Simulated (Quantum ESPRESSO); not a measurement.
Records of electronic-structure calculations.

```json
{"subject": "TiC (Pm-3m): what a setting does to the phonons", "lattice_ang": [[2.6583, 0.0, 0.0], [0.0, 2.6583, 0.0], [0.0, 0.0, 2.6583]], "atoms": [["Ti", 0.0, 0.0, 0.0], ["C", 0.5, 0.5, 0.5]], "method": "DFT LDA, scalar-relativistic, plane waves, GBRV ultrasoft pseudopotentials", "program": "Quantum ESPRESSO 7.5", "settings_of_one_run": "cutoff 45 Ry, 12×12×12 k-mesh, Marzari-Vanderbilt occupations, smearing width 0.02 Ry, response threshold 1.00e-18, q point (0, 0, 0)", "notes": "The structure was built from a prototype and need not be the compound’s stable phase. These are harmonic frequencies at zero temperature: anharmonic shifts and linewidths and thermal expansion are left out. In a metal the frequencies hang on the k mesh and the smearing, most of all near Kohn anomalies.", "results": {"space_group_after_relaxation": "Pm-3m", "volume_per_atom": "9.39 Å³", "highest_optical_zone_centre_mode_no_lo_to_term": "286.1 cm⁻¹", "imaginary_optical_modes_at_the_zone_centre_no_q_mesh_in_this_session": "none", "shift_between_the_two_tightest_values_of_conv_thr": "0.0100 cm⁻¹", "shift_between_the_two_narrowest_values_of_degauss": "6.9 cm⁻¹"}}
```

Measured cost of this study's runs, whether or not they are used above (LDA, TiC, 2 atoms, cutoff 45 Ry), on shared hosts:

| program | run | k-mesh | hardware | runs | wall time |
| --- | --- | --- | --- | --- | --- |
| Quantum ESPRESSO's pw.x | SCF | 8×8×8 | 4 MPI ranks of Arm Neoverse V2 | 1 | 2 s |
| Quantum ESPRESSO's pw.x | cell relaxation | 12×12×12 | 4 MPI ranks of Arm Neoverse V2 | 1 | 19 s |
| Quantum ESPRESSO's pw.x | SCF | 12×12×12 | 4 MPI ranks of Arm Neoverse V2 | 12 | 2.9 to 5.9 s each |
| Quantum ESPRESSO's ph.x | phonons by linear response | 12×12×12 | 4 MPI ranks of Arm Neoverse V2 | 5 | 28 to 29 s each |
| Quantum ESPRESSO's dynmat.x | zone-centre modes, IR and Raman | 12×12×12 | 1 thread of Arm Neoverse V2 | 1 | 0.47 s |
| Quantum ESPRESSO's ph.x | phonons by linear response (altered settings) | 12×12×12 | 4 MPI ranks of Arm Neoverse V2 | 7 | 28 to 31 s each |

Each time is that of one step. Some steps read the files of earlier runs, which need not all be listed here.

[Host names and launcher messages were left out of these logs when they were recorded.]

[Logs are printed without paths, hosts, clocks, repeated set-up lines and the standing remarks that a program may print on its own settings, such as how far it seeks lower states.]

[Hosts, paths, dates, database ids (printed as entryN), source tags and the programs' standing remarks are cut or masked in the printed files.]
